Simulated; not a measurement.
```xyz
10
Lattice="2.995 0.000 0.000 -1.497 2.593 0.000 0.000 0.000 30.678" Properties=species:S:1:pos:R:3 subject="Stack of 2H-CrOSe under HfSi2N4, upper layer turned by 180° in a perpendicular field" method="plane-wave DFT, PBE-D4, built-in PAW (and 3 further levels or steps)" program="unnamed code" settings_of_one_run="cutoff 420 eV, 18×18×1 k-mesh, smearing width 0.02585 eV, 2 layers, stack of 2H-CrOSe under HfSi2N4, upper layer turned by 180°" cost="9 runs, 24 min in all on 4 threads of AMD EPYC 7R43, shared host (the runs of this entry)" notes="This run has no spin polarisation, although Cr can carry a moment. The program’s warnings: dispersion switch in reach and xc potential rough in thin density. There is no gap over 0.03 eV, with or without the field. The main runs have no spin polarisation; a magnetic state could lie lower and would change these results. Spin-orbit coupling is left out, which matters for the bands of elements this heavy. The outer anions sit over the metal atoms, one of several polytypes of such layers and not the lowest for every compound." gap_without_field="none" work_function_upper_face="6.11 eV" step_between_the_vacuum_levels="1.95 eV" equivalent_conductor_thickness_atoms_held="13.0 Å" equivalent_conductor_thickness_atoms_relaxed="13.7 Å"
Se    0.000    1.729    9.000
Cr    0.000    0.000   10.706
O     0.000    1.729   11.654
N     0.000    1.729   14.719
Si    0.000    0.000   15.202
N     0.000    0.000   16.940
Hf    0.000    1.729   18.195
N     0.000    0.000   19.451
Si    0.000    0.000   21.190
N     0.000    1.729   21.678
```

[Logs are printed without paths, hosts, clocks, repeated set-up lines and the standing remarks that a program may print on its own settings, such as how far it seeks lower states.]

[Hosts, paths, dates, database ids (printed as entryN), source tags and the programs' standing remarks are cut or masked in the printed files.]

[Maps of the electrostatic potential energy from the program leave out the sawtooth potential of an applied field or a dipole correction, so their vacuum need not be flat; planar profiles and work functions include it.]
